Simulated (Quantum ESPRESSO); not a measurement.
# AlIn7As8 (In on 88 % of the Al sites, one arrangement): unfolded bands, part 2 of 5

How much of the parent's band structure survives the second element in AlIn7As8 (In on 88 % of the Al sites, one arrangement)? Spin–orbit coupling is left out of the bands unless a step names it.

Quantum ESPRESSO 7.5; DFT, LDA, plane waves, ultrasoft GBRV pseudopotentials, scalar-relativistic.

So far: The structure; Relaxation.

The structure was built from a prototype and need not be the compound's stable phase.

### 3. Self-consistent run

The self-consistent run comes first.

scf.in reads:

```
&control
  calculation = 'scf'
  prefix = 'pes'
  outdir = './tmp'
  pseudo_dir = './pp'
  tprnfor = .true.
  tstress = .true.
/
&system
  ibrav = 0
  nat = 16
  ntyp = 3
  ecutwfc = 40.0
  ecutrho = 200.0
  occupations = 'smearing'
  nbnd = 89
  smearing = 'fd'
  degauss = 0.00147
/
&electrons
  conv_thr = 9.6e-08
  mixing_beta = 0.5
  electron_maxstep = 120
/
ATOMIC_SPECIES
In 114.8180 in_lda_v1.4.uspp.F.UPF
Al 26.9815 al_lda_v1.uspp.F.UPF
As 74.9216 as_lda_v1.uspp.F.UPF
CELL_PARAMETERS angstrom
 0.000000000 6.008376880 6.008376880
 6.008376880 0.000000000 6.008376880
 6.008376880 6.008376880 0.000000000
ATOMIC_POSITIONS crystal
In 0.000000000 0.000000000 -0.000000000
In -0.000457300 -0.000457300 0.500457300
In -0.000457300 0.500457300 -0.000457300
In -0.000457300 0.500457300 0.500457300
In 0.500457300 -0.000457300 -0.000457300
In 0.500457300 -0.000457300 0.500457300
In 0.500457300 0.500457300 -0.000457300
Al 0.500000000 0.500000000 0.500000000
As 0.124960830 0.124960830 0.124960830
As 0.124960830 0.124960830 0.625117510
As 0.124960830 0.625117510 0.124960830
As 0.139709450 0.620096850 0.620096850
As 0.625117510 0.124960830 0.124960830
As 0.620096850 0.139709450 0.620096850
As 0.620096850 0.620096850 0.139709450
As 0.620096850 0.620096850 0.620096850
K_POINTS automatic
4 4 4 0 0 0
```

On the command line:

```console
$ OMP_NUM_THREADS=1 mpirun -n 8 pw.x -nk 8 -in scf.in > scf.out
```

Log:

```text
[banner, memory and clock lines left out]
Program PWSCF v.7.5 starts

          URL

     Message from routine setup:
     using ibrav=0 with symmetry is DISCOURAGED, use correct ibrav instead

     G-vector sticks info

     bravais-lattice index     =            0
     lattice parameter (alat)  =      16.0572  a.u.
     unit-cell volume          =    2927.5080 (a.u.)^3
     number of atoms/cell      =           16
     number of atomic types    =            3
     number of electrons       =       134.00
     number of Kohn-Sham states=           89
     kinetic-energy cutoff     =      40.0000  Ry
     charge density cutoff     =     200.0000  Ry
     scf convergence threshold =      9.6E-08
     mixing beta               =       0.5000
     number of iterations used =            8  plain     mixing
     Exchange-correlation= SLA  PZ   NOGX NOGC
                           (   1   1   0   0   0   0   0)

     celldm(1)=  16.057245  celldm(2)=   0.000000  celldm(3)=   0.000000
     celldm(4)=   0.000000  celldm(5)=   0.000000  celldm(6)=   0.000000

     crystal axes: (cart. coord. in units of alat)
               a(1) = (   0.000000   0.707107   0.707107 )
               a(2) = (   0.707107   0.000000   0.707107 )
               a(3) = (   0.707107   0.707107   0.000000 )

     reciprocal axes: (cart. coord. in units 2 pi/alat)
               b(1) = ( -0.707107  0.707107  0.707107 )
               b(2) = (  0.707107 -0.707107  0.707107 )
               b(3) = (  0.707107  0.707107 -0.707107 )

     PseudoPot. # 1 for In read from file:
     ./pp/in_lda_v1.4.uspp.F.UPF
     Pseudo is Ultrasoft + core correction, Zval = 13.0
     Generated by new atomic code, or converted to UPF format
     Using radial grid of  889 points,  6 beta functions with:
                l(1) =   0
                l(2) =   0
                l(3) =   1
                l(4) =   1
                l(5) =   2
                l(6) =   2
     Q(r) pseudized with  6 coefficients,  rinner =    1.400   1.400   1.400
                                                       1.400   1.400

     PseudoPot. # 2 for Al read from file:
     ./pp/al_lda_v1.uspp.F.UPF
     Pseudo is Ultrasoft + core correction, Zval =  3.0
     Generated by new atomic code, or converted to UPF format
     Using radial grid of  893 points,  3 beta functions with:
                l(1) =   0
                l(2) =   1
                l(3) =   2
     Q(r) pseudized with  8 coefficients,  rinner =    0.900   0.900   0.900
                                                       0.900   0.900

     PseudoPot. # 3 for As read from file:
     ./pp/as_lda_v1.uspp.F.UPF
     Pseudo is Ultrasoft + core correction, Zval =  5.0
     Generated by new atomic code, or converted to UPF format
     Using radial grid of  875 points,  6 beta functions with:
                l(1) =   0
                l(2) =   0
                l(3) =   1
                l(4) =   1
                l(5) =   2
                l(6) =   2
     Q(r) pseudized with  8 coefficients,  rinner =    1.300   1.300   1.300
                                                       1.300   1.300

     atomic species   valence    mass     pseudopotential
     In               13.00   114.81800     In( 1.00)
     Al                3.00    26.98150     Al( 1.00)
     As                5.00    74.92160     As( 1.00)

     24 Sym. Ops. (no inversion) found

   Cartesian axes

     site n.     atom                  positions (alat units)
         1        In     tau(   1) = (   0.0000000   0.0000000   0.0000000  )
         2        In     tau(   2) = (   0.3535534   0.3535534  -0.0006467  )
         3        In     tau(   3) = (   0.3535534  -0.0006467   0.3535534  )
         4        In     tau(   4) = (   0.7077535   0.3535534   0.3535534  )
         5        In     tau(   5) = (  -0.0006467   0.3535534   0.3535534  )
         6        In     tau(   6) = (   0.3535534   0.7077535   0.3535534  )
         7        In     tau(   7) = (   0.3535534   0.3535534   0.7077535  )
         8        Al     tau(   8) = (   0.7071068   0.7071068   0.7071068  )
         9        As     tau(   9) = (   0.1767213   0.1767213   0.1767213  )
        10        As     tau(  10) = (   0.5303855   0.5303855   0.1767213  )
        11        As     tau(  11) = (   0.5303855   0.1767213   0.5303855  )
        12        As     tau(  12) = (   0.8769494   0.5372642   0.5372642  )
        13        As     tau(  13) = (   0.1767213   0.5303855   0.5303855  )
        14        As     tau(  14) = (   0.5372642   0.8769494   0.5372642  )
        15        As     tau(  15) = (   0.5372642   0.5372642   0.8769494  )
        16        As     tau(  16) = (   0.8769494   0.8769494   0.8769494  )

     number of k points=     8  Fermi-Dirac smearing, width (Ry)=  0.0015
                       cart. coord. in units 2pi/alat
        k(    1) = (   0.0000000   0.0000000   0.0000000), wk =   0.0312500
        k(    2) = (   0.1767767   0.1767767  -0.1767767), wk =   0.2500000
        k(    3) = (  -0.3535534  -0.3535534   0.3535534), wk =   0.1250000
        k(    4) = (   0.3535534   0.0000000   0.0000000), wk =   0.1875000
        k(    5) = (  -0.1767767  -0.5303301   0.5303301), wk =   0.7500000
        k(    6) = (   0.0000000  -0.3535534   0.3535534), wk =   0.3750000
        k(    7) = (  -0.7071068   0.0000000   0.0000000), wk =   0.0937500
        k(    8) = (  -0.7071068   0.3535534   0.0000000), wk =   0.1875000

     Dense  grid:   139919 G-vectors     FFT dimensions: (  75,  75,  75)

     Smooth grid:    99965 G-vectors     FFT dimensions: (  72,  72,  72)

     Initial potential from superposition of free atoms

     starting charge     123.4961, renormalised to     134.0000
     Starting wfcs are   99 randomized atomic wfcs

     per-process dynamical memory:   155.4 Mb

     Self-consistent Calculation

     iteration #  1     ecut=    40.00 Ry     beta= 0.50
     Davidson diagonalization with overlap
     ethr =  1.00E-02,  avg # of iterations =  3.9

     total energy              =   -1251.86259867 Ry
     estimated scf accuracy    <      15.11541398 Ry

     iteration #  2     ecut=    40.00 Ry     beta= 0.50
     Davidson diagonalization with overlap
     ethr =  1.00E-02,  avg # of iterations =  2.0

     total energy              =   -1256.85686881 Ry
     estimated scf accuracy    <       1.48875389 Ry

     iteration #  3     ecut=    40.00 Ry     beta= 0.50
     Davidson diagonalization with overlap
     ethr =  1.11E-03,  avg # of iterations =  2.0

     total energy              =   -1257.12219883 Ry
     estimated scf accuracy    <       0.07518830 Ry

     iteration #  4     ecut=    40.00 Ry     beta= 0.50
     Davidson diagonalization with overlap
     ethr =  5.61E-05,  avg # of iterations =  8.0

     total energy              =   -1257.13403803 Ry
     estimated scf accuracy    <       0.01680293 Ry

     iteration #  5     ecut=    40.00 Ry     beta= 0.50
     Davidson diagonalization with overlap
     ethr =  1.25E-05,  avg # of iterations =  7.6

     total energy              =   -1257.13602704 Ry
     estimated scf accuracy    <       0.00134778 Ry

     iteration #  6     ecut=    40.00 Ry     beta= 0.50
     Davidson diagonalization with overlap
     ethr =  1.01E-06,  avg # of iterations =  4.9

     total energy              =   -1257.13628998 Ry
     estimated scf accuracy    <       0.00014079 Ry

     iteration #  7     ecut=    40.00 Ry     beta= 0.50
     Davidson diagonalization with overlap
     ethr =  1.05E-07,  avg # of iterations =  3.8

     total energy              =   -1257.13632768 Ry
     estimated scf accuracy    <       0.00000802 Ry

     iteration #  8     ecut=    40.00 Ry     beta= 0.50
     Davidson diagonalization with overlap
     ethr =  5.98E-09,  avg # of iterations =  5.2

     total energy              =   -1257.13633611 Ry
     estimated scf accuracy    <       0.00000138 Ry

     iteration #  9     ecut=    40.00 Ry     beta= 0.50
     Davidson diagonalization with overlap
     ethr =  1.03E-09,  avg # of iterations =  2.8

     total energy              =   -1257.13633635 Ry
     estimated scf accuracy    <       0.00000018 Ry

     iteration # 10     ecut=    40.00 Ry     beta= 0.50
     Davidson diagonalization with overlap
     ethr =  1.32E-10,  avg # of iterations =  4.0

     End of self-consistent calculation

          k = 0.0000 0.0000 0.0000 ( 12387 PWs)   bands (ev):

    -8.3501  -8.3501  -8.3501  -8.3076  -8.2483  -8.2483  -8.2483  -8.1566
    -8.1566  -8.1566  -8.1363  -8.1363  -8.1363  -8.1294  -8.1294  -8.0945
    -8.0945  -8.0945  -8.0857  -8.0818  -8.0818  -8.0818  -8.0653  -8.0653
    -8.0355  -8.0355  -8.0355  -8.0352  -8.0352  -8.0272  -8.0272  -8.0272
    -8.0118  -7.9984  -7.9984  -5.8194  -4.3757  -4.3757  -4.3757  -4.2986
    -3.8042  -3.8042  -3.8042   0.2114   0.2257   0.2257   0.2618   0.2618
     0.2618   0.4537   3.7212   3.7212   3.7212   3.8231   3.8231   3.8231
     4.9844   4.9844   4.9844   5.1897   5.1897   5.1897   5.2199   5.2199
     5.8769   6.0956   6.0956   6.0956   6.9573   6.9573   6.9573   7.1121
     7.5517   7.5517   7.5517   7.9109   7.9109   8.3768   9.9582   9.9582
     9.9582  10.5413  10.5413  10.7069  10.7070  10.7070  10.8714  10.8714
    10.8714

          k = 0.1768 0.1768-0.1768 ( 12497 PWs)   bands (ev):

    -8.3414  -8.3414  -8.3401  -8.3048  -8.2509  -8.2509  -8.2424  -8.1741
    -8.1522  -8.1522  -8.1354  -8.1354  -8.1285  -8.1272  -8.1272  -8.1004
    -8.0959  -8.0959  -8.0906  -8.0906  -8.0877  -8.0785  -8.0602  -8.0602
    -8.0435  -8.0382  -8.0382  -8.0362  -8.0362  -8.0331  -8.0331  -8.0261
    -8.0154  -8.0011  -8.0011  -5.6578  -4.6553  -4.3158  -4.3158  -4.2621
[...]
11.4180

          k =-0.3536-0.3536 0.3536 ( 12476 PWs)   bands (ev):

[...]
11.8243

          k = 0.3536 0.0000 0.0000 ( 12543 PWs)   bands (ev):

[...]
11.2154

          k =-0.1768-0.5303 0.5303 ( 12497 PWs)   bands (ev):

[...]
11.5478

          k = 0.0000-0.3536 0.3536 ( 12488 PWs)   bands (ev):

[...]
11.8378

          k =-0.7071 0.0000 0.0000 ( 12558 PWs)   bands (ev):

[...]
11.5348

          k =-0.7071 0.3536 0.0000 ( 12488 PWs)   bands (ev):

[...]
-8.0495  -8.0492  -8.0491  -8.0408  -8.0383  -8.0365  -8.0354  -8.0280
    -8.0280  -8.0064  -8.0060  -4.8665  -4.8558  -4.8508  -4.8486  -4.0258
    -4.0251  -3.9194  -3.9118   0.5059   0.5379   0.5632   0.6423   1.6810
     1.8858   1.9135   2.0707   2.8159   2.8244   2.8517   2.8943   3.9355
     3.9540   4.0852   4.1020   4.1723   4.1766   4.1832   4.2148   4.9091
     5.0358   5.0655   5.0851   8.7487   8.7940   8.8339   8.9277   9.1611
     9.1813   9.1996   9.3466   9.3726   9.3750   9.3814   9.4788  10.6052
    10.6119  10.7907  10.8720  11.0006  11.0699  11.1888  11.1942  11.2250
    11.2601

     the Fermi energy is     6.1095 ev

!    total energy              =   -1257.13633640 Ry
     estimated scf accuracy    <       0.00000003 Ry
     smearing contrib. (-TS)   =      -0.00008853 Ry
     internal energy E=F+TS    =   -1257.13624787 Ry

     The total energy is F=E-TS. E is the sum of the following terms:
     one-electron contribution =    -437.99063237 Ry
     hartree contribution      =     305.42178694 Ry
     xc contribution           =    -513.69029013 Ry
     ewald contribution        =    -610.87711232 Ry

     convergence has been achieved in  10 iterations

     Forces acting on atoms (cartesian axes, Ry/au):

     atom    1 type  1   force =    -0.00000000    0.00000000   -0.00000000
     atom    2 type  1   force =     0.00000000   -0.00000000   -0.00092527
     atom    3 type  1   force =     0.00000000   -0.00092527   -0.00000000
     atom    4 type  1   force =     0.00092527    0.00000000   -0.00000000
     atom    5 type  1   force =    -0.00092527   -0.00000000    0.00000000
     atom    6 type  1   force =     0.00000000    0.00092527   -0.00000000
     atom    7 type  1   force =    -0.00000000    0.00000000    0.00092527
     atom    8 type  2   force =    -0.00000000    0.00000000   -0.00000000
     atom    9 type  3   force =     0.00012491    0.00012491    0.00012491
     atom   10 type  3   force =    -0.00012491   -0.00012491    0.00012491
     atom   11 type  3   force =    -0.00012491    0.00012491   -0.00012491
     atom   12 type  3   force =    -0.00015840    0.00015840    0.00015840
     atom   13 type  3   force =     0.00012491   -0.00012491   -0.00012491
     atom   14 type  3   force =     0.00015840   -0.00015840    0.00015840
     atom   15 type  3   force =     0.00015840    0.00015840   -0.00015840
     atom   16 type  3   force =    -0.00015840   -0.00015840   -0.00015840

     Total force =     0.002372     Total SCF correction =     0.000548
     SCF correction compared to forces is large: reduce conv_thr to get better values

     Computing stress (Cartesian axis) and pressure

          total   stress  (Ry/bohr**3)                   (kbar)     P=      -13.07
  -0.00008884   0.00000000   0.00000000          -13.07        0.00        0.00
   0.00000000  -0.00008884   0.00000000            0.00      -13.07        0.00
   0.00000000   0.00000000  -0.00008884            0.00        0.00      -13.07

     XML data file, charge density, pseudopotentials, collected wavefunctions

                                        0.00s GPU  (      43 calls)
```

The job ended after 37 s (8 MPI ranks of AMD EPYC 7B13 (Zen 3), shared host).

Numbers from this step:

| Quantity | Value |
| --- | --- |
| Fermi energy | 6.110 eV |
| pressure | -1.307 GPa |

The run ends at a pressure of -1.31 GPa, with forces up to 0.024 eV/Å.

(Part 2 of 5 ends here.)

[Logs are printed without paths, hosts, clocks, repeated set-up lines and the standing remarks that a program may print on its own settings, such as how far it seeks lower states.]

[Hosts, paths, dates, database ids (printed as entryN), source tags and the programs' standing remarks are cut or masked in the printed files.]

[Maps of the electrostatic potential energy from the unnamed code leave out the sawtooth potential of an applied field or a dipole correction, so their vacuum need not be flat; work functions include it.]
